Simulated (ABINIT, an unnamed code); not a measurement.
# A GW run on AlGaP2 (zincblende [001] superlattice) (P-4m2) in ABINIT, with inputs changed, part 2 of 2

What do changed inputs do to GW on AlGaP2 (zincblende [001] superlattice) (P-4m2)?

ABINIT 10.8.3; LDA and many-body steps on it, plane waves. Known limits of the many-body steps: not at the basis limit; no spin-orbit coupling; coarse k mesh.

So far. Step 2 (Screening, 4×4×4 mesh, 128 bands, screening to 176.9 eV): Local fields lower ε∞ by 11 %. On a Γ-centred mesh this coarse the value itself is usually too large, while a short band sum pulls it down. Step 3 (Base): The gap on the mesh goes from 1.44 eV to 2.27 eV, a correction of +0.83 eV.

The structure was built from a prototype and need not be the compound's stable phase.

**4. Smaller part of the screening matrix**

Level of this step: G0W0 on LDA, plane waves, norm-conserving pseudopotentials (ABINIT).

File run.abi:

```
acell 3*1.0 Angstrom
rprim 
  3.831797478269 -0.000000000000 -0.000000000000
  -0.000000000000 3.831797478269 0.000000000000
  -0.000000000000 0.000000000000 5.404841216857
ntypat 3
znucl 31 15 13
natom 4
typat 1 2 3 2
xred 
  0.000000000000 0.000000000000 0.125000000000
  0.500000000000 0.000000000000 0.374249172141
  0.500000000000 0.500000000000 0.625000000000
  0.000000000000 0.500000000000 0.875750827859
pp_dirpath "pseudos"
pseudos "Ga.upf, P.upf, Al.upf"
ecut 45
ngkpt 4 4 4
nshiftk 1
shiftk 0 0 0
kptopt 1
chksymbreak 0
istwfk *1
occopt 1
irdwfk 1
optdriver 4
nband 128
gwcalctyp 0
ecutsigx 45
symsigma 1
nkptgw 2
kptgw 
  0.0000000000 0.0000000000 0.0000000000
  0.5000000000 0.5000000000 0.0000000000
bdgw 
  16 19
  15 19
ecuteps 1.6
irdscr 1
ppmodel 1
indata_prefix "in"
outdata_prefix "out"
tmpdata_prefix "tmp"
```

On the command line:

```bash
OMP_NUM_THREADS=1 mpirun -n 4 abinit run.abi > log
```

What it wrote:

```text
.Version 10.8.3 of ABINIT. v10.8.2 released Aug 2026.

 Symmetries : space group P-4 m 2 (#115); Bravais tP (primitive tetrag.)
[... echo of the input left out ...]
== DATASET  1 ==================================================================
-   mpi_nproc: 4, omp_nthreads: 1 (-1 if OMP is not activated)

--- !DatasetInfo
iteration_state: {dtset: 1, }
dimensions: {natom: 4, nkpt: 18, mband: 128, nsppol: 1, nspinor: 1, nspden: 1, mpw: 7774, }
cutoff_energies: {ecut:  45.0, pawecutdg:  -1.0, }
electrons: {nelect:   3.40000000E+01, charge:   0.00000000E+00, occopt:   1.00000000E+00, tsmear:   1.00000000E-02, }

 SIGMA: Calculation of the GW corrections

 Based on a program developped by R.W. Godby, V. Olevano, G. Onida, and L. Reining.
 Incorporated in ABINIT by V. Olevano, G.-M. Rignanese, and M. Torrent.
.Using double precision arithmetic ; gwpc =  8

[... cell and pseudopotentials left out ...]
--------------------------------------------------------------------------------

 ==== K-mesh for the wavefunctions ====
 Number of points in the irreducible wedge :    18
[... list of points left out ...]
 Together with  8 symmetry operations and time-reversal symmetry
 yields    64 points in the full Brillouin Zone.

 ==== Q-mesh for screening function ====
 Number of points in the irreducible wedge :    18
[... list of points left out ...]
 Together with  8 symmetry operations and time-reversal symmetry
 yields    64 points in the full Brillouin Zone.

 vcoul_init : cutoff-mode = AUXILIARY_FUNCTION
 q-points for optical limit:   1
     1)      0.000010    0.000020    0.000030
 setmesh: FFT mesh size selected  =    45x   45x   64
          total number of points  =       129600

 Number of electrons calculated from density =   34.0000; Expected =   34.0000
[...]
number of omega for Sigma on real axis              0
 max omega for Sigma on real axis  [eV]           0.00
 zcut for avoiding poles [eV]                     0.10

 EPSILON^-1 parameters (SCR file):
 dimension of the eps^-1 matrix on file            403
 dimension of the eps^-1 matrix used                49
 number of plane-waves for wavefunctions          7731
 number of bands                                   128
 number of q-points in IBZ                          18
 number of frequencies                               2
 number of real frequencies                          1
 number of imag frequencies                          1

 matrix elements of self-energy operator (all in [eV])

 Perturbative Calculation

--- !SelfEnergy_ee
iteration_state: {dtset: 1, }
kpoint     : [   0.000,    0.000,    0.000, ]
spin       : 1
KS_gap     :    1.495
QP_gap     :    2.046
Delta_QP_KS:    0.550
data: !SigmaeeData |
     Band     E0 <VxcDFT>   SigX SigC(E0)      Z dSigC/dE  Sig(E)    E-E0       E
       16   4.796 -12.580 -14.635   1.733   0.787  -0.271 -12.834  -0.253   4.543
       17   4.796 -12.580 -14.635   1.733   0.787  -0.271 -12.834  -0.253   4.543
       18   6.291  -9.593  -5.643  -3.579   0.802  -0.246  -9.296   0.297   6.588
[...]
--- !SelfEnergy_ee
iteration_state: {dtset: 1, }
kpoint     : [   0.500,    0.500,    0.000, ]
spin       : 1
KS_gap     :    3.850
QP_gap     :    4.631
Delta_QP_KS:    0.781
data: !SigmaeeData |
     Band     E0 <VxcDFT>   SigX SigC(E0)      Z dSigC/dE  Sig(E)    E-E0       E
[...]
18   6.236  -9.313  -5.401  -3.545   0.805  -0.243  -9.018   0.295   6.531
       19   6.236  -9.313  -5.401  -3.545   0.805  -0.243  -9.018   0.295   6.531

== END DATASET(S) ==============================================================
================================================================================

 -outvars: echo values of variables after computation  --------
           etotal      0.0000000000E+00
            nband         128
             nkpt          18
          spgroup         115
 [... the other variables as echoed above ...]

 Calculation completed.
```

This step gave:

| Quantity | Value |
| --- | --- |
| G0W0 gap on the points computed | 1.988 eV |
| starting gap on the mesh | 1.440 eV |
| k of the valence top | 0, 0, 0 |
| k of the conduction bottom | 0.5, 0.5, 0 |
| Z at the valence top | 0.787 |
| Z at the conduction bottom | 0.805 |
| least direct G0W0 gap on the computed points | 2.045 eV |

**5. Exchange cutoff of one hartree**

run.abi, as its differences from that of step 4:

```diff
@@ -28,3 +28,3 @@
 gwcalctyp 0
-ecutsigx 45
+ecutsigx 1
 symsigma 1
@@ -37,3 +37,3 @@
   15 19
-ecuteps 1.6
+ecuteps 6.5
 irdscr 1
```

What it wrote:

```text
.Version 10.8.3 of ABINIT. v10.8.2 released Aug 2026.

 Symmetries : space group P-4 m 2 (#115); Bravais tP (primitive tetrag.)
[... echo of the input left out ...]
== DATASET  1 ==================================================================
-   mpi_nproc: 4, omp_nthreads: 1 (-1 if OMP is not activated)

--- !DatasetInfo
iteration_state: {dtset: 1, }
dimensions: {natom: 4, nkpt: 18, mband: 128, nsppol: 1, nspinor: 1, nspden: 1, mpw: 7774, }
cutoff_energies: {ecut:  45.0, pawecutdg:  -1.0, }
electrons: {nelect:   3.40000000E+01, charge:   0.00000000E+00, occopt:   1.00000000E+00, tsmear:   1.00000000E-02, }

 SIGMA: Calculation of the GW corrections

 Based on a program developped by R.W. Godby, V. Olevano, G. Onida, and L. Reining.
 Incorporated in ABINIT by V. Olevano, G.-M. Rignanese, and M. Torrent.
.Using double precision arithmetic ; gwpc =  8

[... cell and pseudopotentials left out ...]
--------------------------------------------------------------------------------

 ==== K-mesh for the wavefunctions ====
 Number of points in the irreducible wedge :    18
[... list of points left out ...]
 Together with  8 symmetry operations and time-reversal symmetry
 yields    64 points in the full Brillouin Zone.

 ==== Q-mesh for screening function ====
 Number of points in the irreducible wedge :    18
[... list of points left out ...]
 Together with  8 symmetry operations and time-reversal symmetry
 yields    64 points in the full Brillouin Zone.

 vcoul_init : cutoff-mode = AUXILIARY_FUNCTION
 q-points for optical limit:   1
     1)      0.000010    0.000020    0.000030
 setmesh: FFT mesh size selected  =    25x   25x   36
          total number of points  =        22500

 Number of electrons calculated from density =   34.0000; Expected =   34.0000
[...]
number of omega for Sigma on real axis              0
 max omega for Sigma on real axis  [eV]           0.00
 zcut for avoiding poles [eV]                     0.10

 EPSILON^-1 parameters (SCR file):
 dimension of the eps^-1 matrix on file            403
 dimension of the eps^-1 matrix used                29
 number of plane-waves for wavefunctions          7731
 number of bands                                   128
 number of q-points in IBZ                          18
 number of frequencies                               2
 number of real frequencies                          1
 number of imag frequencies                          1

 matrix elements of self-energy operator (all in [eV])

 Perturbative Calculation

--- !SelfEnergy_ee
iteration_state: {dtset: 1, }
kpoint     : [   0.000,    0.000,    0.000, ]
spin       : 1
KS_gap     :    1.495
QP_gap     :    1.283
Delta_QP_KS:   -0.213
data: !SigmaeeData |
     Band     E0 <VxcDFT>   SigX SigC(E0)      Z dSigC/dE  Sig(E)    E-E0       E
       16   4.796 -12.580 -12.366   1.919   0.795  -0.258 -10.885   1.695   6.491
       17   4.796 -12.580 -12.366   1.919   0.795  -0.258 -10.885   1.695   6.491
       18   6.291  -9.593  -4.258  -3.496   0.806  -0.240  -8.111   1.482   7.773
[...]
--- !SelfEnergy_ee
iteration_state: {dtset: 1, }
kpoint     : [   0.500,    0.500,    0.000, ]
spin       : 1
KS_gap     :    3.850
QP_gap     :    4.604
Delta_QP_KS:    0.754
data: !SigmaeeData |
     Band     E0 <VxcDFT>   SigX SigC(E0)      Z dSigC/dE  Sig(E)    E-E0       E
[...]
18   6.236  -9.313  -4.196  -3.470   0.808  -0.238  -7.982   1.331   7.567
       19   6.236  -9.313  -4.196  -3.470   0.808  -0.238  -7.982   1.331   7.567

== END DATASET(S) ==============================================================
================================================================================

 -outvars: echo values of variables after computation  --------
           etotal      0.0000000000E+00
            nband         128
             nkpt          18
          spgroup         115
 [... the other variables as echoed above ...]

 Calculation completed.
```

The run ended normally, though the input holds a fault or crude settings.

The fault put into this input: exchange cutoff of one hartree. It printed a gap of 1.08 eV, an artefact of the input.

**6. Side by side**

| run | mesh | bands | screening cutoff (eV) | DFT gap (eV) | gap on the mesh (eV) | direct (eV) | ε∞ used |
| --- | --- | --- | --- | --- | --- | --- | --- |
| base | 4×4×4 | 128 | 176.9 | 1.440 | 2.270 | 2.317 | 11.06 |
| smaller part of the screening matrix | 4×4×4 | 128 | 43.5 | 1.440 | 1.988 | 2.045 | 11.06 |

**7. Summary of results**

```
base                                 : 2.270 eV
smaller part of the screening matrix : 1.988 eV
known limits                         : not at the basis limit; no spin-orbit coupling; coarse k mesh
```

Smaller part of the screening matrix: −0.282 eV against base (keys changed: ecuteps). Bands and cutoff are finite, so the gap is not at the basis limit. The miss can reach some tenths of an eV and take either sign; the mesh is an error of its own. In the G0W0 runs levels were corrected at 2 k points alone, so a gap called «on the mesh» is the least over those, and an edge elsewhere would be missed. The 4×4×4 mesh is coarse for this cell, which bears on the long-range parts of exchange and screening. The many-body steps are scalar-relativistic: spin-orbit coupling is not in them.

[Paths, hosts, dates, memory and timing lines, banners, echoed tables and standing remarks are left out of the program output.]

[Logs are printed without paths, hosts, clocks, repeated set-up lines and the standing remarks that a program may print on its own settings, such as how far it seeks lower states.]

[Runs of the session that timed out or met a known fault of the program may be left out.]

[Hosts, paths, dates, database ids (printed as entryN), source tags and the programs' standing remarks are cut or masked in the printed files.]

[G0W0 gaps are taken among the corrected bands and points alone; a level outside them can change the order at an edge.]

[Where the unnamed code stands beside ABINIT at settings called matched, ABINIT's density can come from a denser mesh and the files from another edition; pairs whose starting gaps differed by over 0.03 eV were left out, so agreement reads better than it is.]
